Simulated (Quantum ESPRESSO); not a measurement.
**BeH2 (invented, CdI2 type): band edges, effective masses and transport**

Aim: where do the bands of BeH2 (invented, CdI2 type) have their extrema, how heavy are electrons and holes, and what Seebeck coefficient follows?

Main program and level: Quantum ESPRESSO 7.5; DFT PBEsol, scalar-relativistic, plane waves, PseudoDojo norm-conserving pseudopotentials.

## Step 1: The starting structure

Symmetry: P-3m1, No. 164, trigonal system. The conventional cell has a = 2.616 Å, b = 2.616 Å, c = 5.036 Å, α = 90.00°, β = 90.00°, γ = 120.00°. Nearest to Be lie 6 H at 1.85 Å. Nearest to H lie 3 Be at 1.85 Å. Farther neighbours are not listed.

## Step 2: A first look on a coarse mesh

A cheap first run: it tells metal from semiconductor and sets the mesh and the occupations of what follows.

Contents of probe.in:

```
 &control
    calculation='scf',
    prefix='x',
    outdir='./tmp',
    pseudo_dir='./pseudo',
    tprnfor=.true.,
    tstress=.true.,
    verbosity='high',
 /
 &system
    ibrav=0,
    nat=3,
    ntyp=2,
    ecutwfc=88.0,
    occupations='smearing',
    smearing='gaussian',
    degauss=0.01,
 /
 &electrons
    conv_thr=1.0d-07,
    mixing_beta=0.7,
    electron_maxstep=100,
 /
ATOMIC_SPECIES
 Be      9.0122  Be.upf
 H       1.0080  H.upf
CELL_PARAMETERS angstrom
     2.616298953    0.000000000    0.000000000
    -1.308149476    2.265781357    0.000000000
     0.000000000    0.000000000    5.036200000
ATOMIC_POSITIONS crystal
 Be     0.000000000   0.000000000   0.000000000
 H      0.333333333   0.666666667   0.212084000
 H      0.666666667   0.333333333   0.787916000
K_POINTS automatic
 9 9 4 0 0 0
```

Launch:

```console
$ OMP_NUM_THREADS=1 mpirun -n 4 pw.x -nk 4 -in probe.in > probe.out
```

What it wrote:

```text
Program PWSCF v.7.5

     This program is part of the open-source Quantum ESPRESSO suite
     for quantum simulation of materials; please cite
         "P. Giannozzi et al., J. Phys.:Condens. Matter 21 395502 (2009);
         "P. Giannozzi et al., J. Phys.:Condens. Matter 29 465901 (2017);
         "P. Giannozzi et al., J. Chem. Phys. 152 154105 (2020);
     in publications or presentations arising from this work. More details at

     Message from routine setup:
     using ibrav=0 with symmetry is DISCOURAGED, use correct ibrav instead

     G-vector sticks info
     --------------------
     sticks:   dense  smooth     PW     G-vecs:    dense   smooth      PW
     Sum         595     595    187                22431    22431    3685

     Using Slab Decomposition

     bravais-lattice index     =            0
     lattice parameter (alat)  =       4.9441  a.u.
     unit-cell volume          =     201.4675 (a.u.)^3
     number of atoms/cell      =            3
     number of atomic types    =            2
     number of electrons       =         6.00
     number of Kohn-Sham states=            7
     kinetic-energy cutoff     =      88.0000  Ry
     charge density cutoff     =     352.0000  Ry
     scf convergence threshold =      1.0E-07
     mixing beta               =       0.7000
     number of iterations used =            8  plain     mixing
     Exchange-correlation= PBESOL
                           (   1   4  10   8   0   0   0)

     celldm(1)=   4.944088  celldm(2)=   0.000000  celldm(3)=   0.000000
     celldm(4)=   0.000000  celldm(5)=   0.000000  celldm(6)=   0.000000

     crystal axes: (cart. coord. in units of alat)
               a(1) = (   1.000000   0.000000   0.000000 )
               a(2) = (  -0.500000   0.866025   0.000000 )
               a(3) = (   0.000000   0.000000   1.924933 )

     reciprocal axes: (cart. coord. in units 2 pi/alat)
               b(1) = (  1.000000  0.577350 -0.000000 )
               b(2) = (  0.000000  1.154701  0.000000 )
               b(3) = (  0.000000 -0.000000  0.519499 )

     PseudoPot. # 1 for Be read from file:
     ./pseudo/Be.upf
     Pseudo is Norm-conserving, Zval =  4.0
     Using radial grid of 1358 points,  4 beta functions with:
                l(1) =   0
                l(2) =   0
                l(3) =   1
                l(4) =   1

     PseudoPot. # 2 for H  read from file:
     ./pseudo/H.upf
     Pseudo is Norm-conserving, Zval =  1.0
     Using radial grid of 1180 points,  3 beta functions with:
                l(1) =   0
                l(2) =   0
                l(3) =   1

     atomic species   valence    mass     pseudopotential
     Be                4.00     9.01220     Be( 1.00)
     H                 1.00     1.00800     H ( 1.00)

     12 Sym. Ops., with inversion, found

                                    s                        frac. trans.

      isym =  1     identity

 cryst.   s( 1) = (     1          0          0      )
                  (     0          1          0      )
                  (     0          0          1      )

 cart.    s( 1) = (  1.0000000  0.0000000  0.0000000 )
                  (  0.0000000  1.0000000  0.0000000 )
                  (  0.0000000  0.0000000  1.0000000 )

      isym =  2     180 deg rotation - cart. axis [1,0,0]

 cryst.   s( 2) = (     1          0          0      )
                  (    -1         -1          0      )
                  (     0          0         -1      )

 cart.    s( 2) = (  1.0000000 -0.0000000  0.0000000 )
                  (  0.0000000 -1.0000000  0.0000000 )
                  (  0.0000000  0.0000000 -1.0000000 )

      isym =  3     120 deg rotation - cryst. axis [0,0,1]

 cryst.   s( 3) = (     0          1          0      )
                  (    -1         -1          0      )
                  (     0          0          1      )

 cart.    s( 3) = ( -0.5000000 -0.8660254  0.0000000 )
                  (  0.8660254 -0.5000000  0.0000000 )
                  (  0.0000000  0.0000000  1.0000000 )

      isym =  4     120 deg rotation - cryst. axis [0,0,-1]

 cryst.   s( 4) = (    -1         -1          0      )
                  (     1          0          0      )
                  (     0          0          1      )

 cart.    s( 4) = ( -0.5000000  0.8660254  0.0000000 )
                  ( -0.8660254 -0.5000000  0.0000000 )
                  (  0.0000000  0.0000000  1.0000000 )

      isym =  5     180 deg rotation - cryst. axis [0,1,0]

 cryst.   s( 5) = (    -1         -1          0      )
[...]
cart.    s( 5) = ( -0.5000000 -0.8660254  0.0000000 )
[...]
isym =  6     180 deg rotation - cryst. axis [1,1,0]

 cryst.   s( 6) = (     0          1          0      )
[...]
cart.    s( 6) = ( -0.5000000  0.8660254  0.0000000 )
[...]
isym =  7     inversion

 cryst.   s( 7) = (    -1          0          0      )
[...]
cart.    s( 7) = ( -1.0000000 -0.0000000  0.0000000 )
[...]
isym =  8     inv. 180 deg rotation - cart. axis [1,0,0]

 cryst.   s( 8) = (    -1          0          0      )
[...]
cart.    s( 8) = ( -1.0000000  0.0000000  0.0000000 )
[...]
isym =  9     inv. 120 deg rotation - cryst. axis [0,0,1]

 cryst.   s( 9) = (     0         -1          0      )
[...]
cart.    s( 9) = (  0.5000000  0.8660254  0.0000000 )
[...]
isym = 10     inv. 120 deg rotation - cryst. axis [0,0,-1]

 cryst.   s(10) = (     1          1          0      )
[...]
cart.    s(10) = (  0.5000000 -0.8660254  0.0000000 )
[...]
isym = 11     inv. 180 deg rotation - cryst. axis [0,1,0]

 cryst.   s(11) = (     1          1          0      )
                  (     0         -1          0      )
                  (     0          0          1      )

 cart.    s(11) = (  0.5000000  0.8660254  0.0000000 )
                  (  0.8660254 -0.5000000  0.0000000 )
                  (  0.0000000  0.0000000  1.0000000 )

      isym = 12     inv. 180 deg rotation - cryst. axis [1,1,0]

 cryst.   s(12) = (     0         -1          0      )
                  (    -1          0          0      )
                  (     0          0          1      )

 cart.    s(12) = (  0.5000000 -0.8660254  0.0000000 )
                  ( -0.8660254 -0.5000000  0.0000000 )
                  (  0.0000000  0.0000000  1.0000000 )

   Cartesian axes

     site n.     atom                  positions (alat units)
[...]
k = 0.1111 0.3208-0.2597 (  2818 PWs)   bands (ev):

[...]
k = 0.1111 0.4491 0.0000 (  2805 PWs)   bands (ev):

[...]
k = 0.1111 0.4491 0.1299 (  2803 PWs)   bands (ev):

[...]
k = 0.1111 0.4491-0.2597 (  2798 PWs)   bands (ev):

[...]
k = 0.1111 0.5774 0.0000 (  2808 PWs)   bands (ev):

[...]
k = 0.1111 0.5774 0.1299 (  2802 PWs)   bands (ev):

[...]
k = 0.1111 0.5774-0.2597 (  2804 PWs)   bands (ev):

[...]
k = 0.2222 0.3849 0.0000 (  2813 PWs)   bands (ev):

[...]
k = 0.2222 0.3849 0.1299 (  2810 PWs)   bands (ev):

[...]
k = 0.2222 0.3849-0.2597 (  2824 PWs)   bands (ev):

[...]
k = 0.2222 0.5132 0.0000 (  2799 PWs)   bands (ev):

[...]
k = 0.2222 0.5132 0.1299 (  2804 PWs)   bands (ev):

[...]
k = 0.2222 0.5132-0.2597 (  2802 PWs)   bands (ev):

[...]
k = 0.3333 0.5774 0.0000 (  2814 PWs)   bands (ev):

[...]
k = 0.3333 0.5774 0.1299 (  2790 PWs)   bands (ev):

[...]
k = 0.3333 0.5774-0.2597 (  2778 PWs)   bands (ev):

[...]
occupation numbers
[...]
k = 0.0000 0.1283-0.1299 (  2817 PWs)   bands (ev):

[...]
occupation numbers
[...]
k = 0.0000 0.2566-0.1299 (  2815 PWs)   bands (ev):

[...]
occupation numbers
[...]
k = 0.0000 0.3849-0.1299 (  2807 PWs)   bands (ev):

[...]
occupation numbers
[...]
k = 0.0000 0.5132-0.1299 (  2801 PWs)   bands (ev):

  -100.0245  -4.4928  -1.3796   2.5067   4.6281   8.8947   8.9750

     occupation numbers
     1.0000   1.0000   1.0000   0.0000   0.0000   0.0000   0.0000

          k =-0.1111 0.3208-0.1299 (  2814 PWs)   bands (ev):

  -100.0252  -6.4840  -2.6451   5.0875   6.7224   8.0796  10.0307

     occupation numbers
     1.0000   1.0000   1.0000   0.0000   0.0000   0.0000   0.0000

          k =-0.1111 0.4491-0.1299 (  2803 PWs)   bands (ev):

  -100.0246  -4.9966  -1.4289   2.9185   6.0453   7.5567   8.5150

     occupation numbers
     1.0000   1.0000   1.0000   0.0000   0.0000   0.0000   0.0000

          k =-0.2222 0.5132-0.1299 (  2804 PWs)   bands (ev):

  -100.0243  -3.6434  -1.3065   3.3967   4.7691   5.9907   7.8142

     occupation numbers
     1.0000   1.0000   1.0000   0.0000   0.0000   0.0000   0.0000

     the Fermi energy is     0.7056 ev

!    total energy              =     -30.00674734 Ry
     estimated scf accuracy    <          5.3E-10 Ry
     smearing contrib. (-TS)   =      -0.00000000 Ry
     internal energy E=F+TS    =     -30.00674734 Ry

     The total energy is F=E-TS. E is the sum of the following terms:
     one-electron contribution =     -24.47003436 Ry
     hartree contribution      =       8.13536934 Ry
     xc contribution           =      -5.89390354 Ry
     ewald contribution        =      -7.77817879 Ry

     convergence has been achieved in   6 iterations

     Forces acting on atoms (cartesian axes, Ry/au):

     atom    1 type  1   force =     0.00000000    0.00000000    0.00000000
     atom    2 type  2   force =    -0.00000000   -0.00000000   -0.04747186
     atom    3 type  2   force =     0.00000000   -0.00000000    0.04747186
     The non-local contrib.  to forces
     atom    1 type  1   force =     0.00000000    0.00000000    0.00000000
     atom    2 type  2   force =     0.00000000   -0.00000000   -0.03140685
     atom    3 type  2   force =     0.00000000    0.00000000    0.03140685
     The ionic contribution  to forces
     atom    1 type  1   force =    -0.00000000    0.00000000   -0.00000000
     atom    2 type  2   force =     0.00000000   -0.00000000    1.14662385
     atom    3 type  2   force =    -0.00000000    0.00000000   -1.14662385
     The local contribution  to forces
     atom    1 type  1   force =    -0.00000000   -0.00000000    0.00000000
     atom    2 type  2   force =     0.00000000   -0.00000000   -1.16269000
     atom    3 type  2   force =    -0.00000000    0.00000000    1.16269000
     The core correction contribution to forces
     atom    1 type  1   force =     0.00000000    0.00000000    0.00000000
     atom    2 type  2   force =     0.00000000    0.00000000    0.00000000
     atom    3 type  2   force =     0.00000000    0.00000000    0.00000000
     The Hubbard contrib.    to forces
     atom    1 type  1   force =     0.00000000    0.00000000    0.00000000
     atom    2 type  2   force =     0.00000000    0.00000000    0.00000000
     atom    3 type  2   force =     0.00000000    0.00000000    0.00000000
     The SCF correction term to forces
     atom    1 type  1   force =    -0.00000000    0.00000000   -0.00000000
     atom    2 type  2   force =     0.00000000   -0.00000000    0.00000114
     atom    3 type  2   force =    -0.00000000    0.00000000   -0.00000114

     Total force =     0.067135     Total SCF correction =     0.000002

     Computing stress (Cartesian axis) and pressure

          total   stress  (Ry/bohr**3)                   (kbar)     P=     -166.73
  -0.00120725   0.00000000  -0.00000000         -177.59        0.00       -0.00
   0.00000000  -0.00120725  -0.00000000            0.00     -177.59       -0.00
   0.00000000   0.00000000  -0.00098576            0.00        0.00     -145.01

     kinetic stress (kbar)   9137.74     -0.00      0.00
                               -0.00   9137.74      0.00
                                0.00      0.00   9239.90

     local   stress (kbar)  -5447.13     -0.00     -0.00
                               -0.00  -5447.13      0.00
                               -0.00      0.00   6896.50

     nonloc. stress (kbar)  -6734.01      0.00      0.00
                                0.00  -6734.01      0.00
                                0.00      0.00  -6732.88

     hartree stress (kbar)   3675.44      0.00      0.00
                                0.00   3675.44      0.00
                                0.00      0.00  -1410.70

     exc-cor stress (kbar)  -1357.03      0.00     -0.00
                                0.00  -1357.03     -0.00
                               -0.00     -0.00  -1363.67

     corecor stress (kbar)      0.00      0.00      0.00
                                0.00      0.00      0.00
                                0.00      0.00      0.00

     ewald   stress (kbar)    547.40     -0.00      0.00
                               -0.00    547.40     -0.00
                                0.00     -0.00  -6774.17

     hubbard stress (kbar)      0.00      0.00      0.00
                                0.00      0.00      0.00
                                0.00      0.00      0.00

     DFT-D   stress (kbar)      0.00      0.00      0.00
[...]
XDM     stress (kbar)      0.00      0.00      0.00
[...]
dft-nl  stress (kbar)      0.00      0.00      0.00
                                0.00      0.00      0.00
                                0.00      0.00      0.00

     TS-vdW  stress (kbar)      0.00      0.00      0.00
                                0.00      0.00      0.00
                                0.00      0.00      0.00

     MDB     stress (kbar)      0.00      0.00      0.00
                                0.00      0.00      0.00
                                0.00      0.00      0.00

     3D-RISM stress (kbar)      0.00      0.00      0.00
                                0.00      0.00      0.00
                                0.00      0.00      0.00

     Writing all to output data dir ./tmp/x.save/ :
     XML data file, charge density, pseudopotentials, collected wavefunctions

   JOB DONE.
```

Elapsed: 2.7 s, on 4 MPI ranks of Arm Neoverse V2, shared host; peak memory 0.08 GiB; 10 s of CPU time.

A gap read on the k-mesh alone can miss the band edges.

Numbers from this step:

| Item | Value |
| --- | --- |
| free energy | -408.2626 eV |
| energy per atom | -136.0875 eV |
| volume per atom | 9.951 Å³ |
| pressure | -16.67 GPa |
| gap on the ground-state mesh | 3.776 eV |

Force by atom:

```csv
atom,x (eV/Å),y (eV/Å),z (eV/Å),size
Be1,0.00,0.00,0.00,0.00
H2,0.00,0.00,-1.22,1.22
H3,0.00,0.00,1.22,1.22
```

The cell starts stretched (-16.7 GPa), and the mesh shows a gap of 3.78 eV.

(Continued in part 2 of 5.)

[Launcher and loader lines and one remark on files are left out of these logs.]

[Logs are printed without paths, hosts, clocks, repeated set-up lines and the standing remarks that a program may print on its own settings, such as how far it seeks lower states.]

[Hosts, paths, dates, database ids (printed as entryN), source tags and the programs' standing remarks are cut or masked in the printed files.]
